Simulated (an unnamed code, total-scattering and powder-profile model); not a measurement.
# What does this PDF say?

The sample is crystalline Mg2CoS4. Simulated PDF in the usual small-box form: Gaussian pair peaks weighted by bi bj/⟨b⟩² (atomic numbers for X-rays), the baseline −4πρ₀r, resolution damping and a Fourier cut at Qmax. Settings: neutron weights, Uiso Co 0.0104, S 0.0107, Mg 0.0111 Å², Qmax 30 Å⁻¹, Qdamp 0.017 Å⁻¹, Qbroad 0.02 Å⁻¹, δ₂ 1 Å², r up to 20.0 Å.

```text
 0.90  -0.59   1.05  -0.69   1.20  -0.79   1.35  -0.89
 1.50  -0.99   1.65  -1.08   1.80  -1.18   1.95  -1.23
 2.10  -0.91   2.25  -0.04   2.40   1.30   2.55   2.94
 2.70   1.53   2.85  -0.90   3.00  -1.23   3.15   0.08
 3.30   1.12   3.45   0.63   3.60  -0.07   3.75  -0.68
 3.90  -0.84   4.05  -0.47   4.20  -0.08   4.35  -0.70
 4.50  -1.36   4.65  -0.61   4.80   0.43   4.95   0.11
 5.10  -0.33   5.25   0.63   5.40   1.92   5.55   0.76
 5.70  -0.65   5.85  -0.18   6.00   0.03   6.15  -0.61
 6.30  -0.28   6.45   0.27   6.60   0.16   6.75  -0.59
 6.90  -1.55   7.05   0.14   7.20   2.58   7.35   1.32
 7.50  -0.32   7.65  -0.66   7.80  -0.87   7.95  -0.17
 8.10   0.74   8.25   0.81   8.40   0.81   8.55   0.52
 8.70  -0.79   8.85  -2.02   9.00  -1.81   9.15  -0.91
 9.30  -0.20   9.45   0.15   9.60   1.34   9.75   1.86
 9.90   1.06  10.05   0.66  10.20   0.58  10.35  -0.03
10.50  -0.33  10.65  -0.05  10.80   0.12  10.95  -0.59
11.10  -0.82  11.25  -0.88  11.40  -1.45  11.55  -1.25
11.70  -0.11  11.85   0.99  12.00   0.69  12.15  -0.36
12.30  -0.43  12.45   0.29  12.60   1.50  12.75   1.48
12.90   0.69  13.05   0.75  13.20   0.19  13.35  -0.93
13.50  -1.28  13.65  -1.32  13.80  -1.64  13.95  -1.94
14.10  -1.16  14.25   1.23  14.40   2.37  14.55   0.89
14.70   0.62  14.85   1.83  15.00   1.91  15.15   0.93
15.30   0.01  15.45  -0.89  15.60  -1.37  15.75  -0.99
15.90  -0.74  16.05  -0.70  16.20  -0.40  16.35  -0.67
16.50  -0.93  16.65  -0.21  16.80   0.82  16.95   1.75
17.10   1.55  17.25   0.33
```
(pairs of r in Å and G in Å⁻²)

Q: Which pairs make the first peaks, at what distances and how many?

| maximum (Å) | G (Å⁻²) | heaviest pairs near it |
| --- | --- | --- |
| 2.57 | 3.0 | S–Mg 2.540 to 2.695 Å, 3 per S on average; Co–S 2.279 to 2.349 Å, 4 per Co on average |
| 3.32 | 1.1 | Mg–Mg 3.363 Å, 2 per Mg on average; S–S 3.207 to 3.363 Å, 6 per S on average |
| 4.20 | -0.1 | S–Mg 4.218 to 4.286 Å, 2.2 per S on average; Co–S 4.075 Å, 2 per Co on average |

Weights bi bj/⟨b⟩² an atom pair: Co–Co 0.50, Co–S 0.57, Co–Mg 1.08, S–S 0.65, S–Mg 1.24, Mg–Mg 2.33.

Further pairs under 3.3 Å, not among the heaviest above: Co–S 2.217 Å, 1 per Co; Co–S 2.302 Å, 1 per Co; Co–Mg 3.142 Å, 1 per Co; S–S 3.179 Å, 0.5 per S.

Some elements scatter nearly alike (Co and S), so their split among the neighbours comes from the model, not from G(r).

Below the shortest distance G follows −4πρ₀r with ρ₀ = 0.0523 Å⁻³, a slope of -0.658 Å⁻³. The cut at Qmax adds ripples of period 2π/Qmax = 0.21 Å.

The structure:

Space group Cm (no. 8), a = 12.6389 Å, b = 3.3627 Å, c = 6.3508 Å, β = 97.70°.

| site | atom | x | y | z |
| --- | --- | --- | --- | --- |
| 2a | Co | 0.2490 | 0 | 0.2249 |
| 2a | S | 0.1466 | 1/2 | 0.0364 |
| 2a | S | 0.3608 | 0 | 0.9671 |
| 2a | S | 0.3487 | 1/2 | 0.3932 |
| 2a | S | 0.1414 | 0 | 0.4734 |
| 2a | Mg | 0.2522 | 1/2 | 0.7200 |
| 2a | Mg | 0.4982 | 1/2 | 0.1527 |

A made-up structure: cell and coordinates come from a PBE relaxation of a made-up starting structure.

Cost of the run (unnamed code, cell relaxation, PBE, spin-polarised, Mg2CoS4, 7 atoms, k-mesh 8×8×5, cutoff 420 eV): 15 min of wall time on 4 threads of Arm Neoverse V2, shared host.

[Logs are printed without paths, hosts, clocks, repeated set-up lines and the standing remarks that a program may print on its own settings, such as how far it seeks lower states.]

[A formula made up here can match a known compound.]
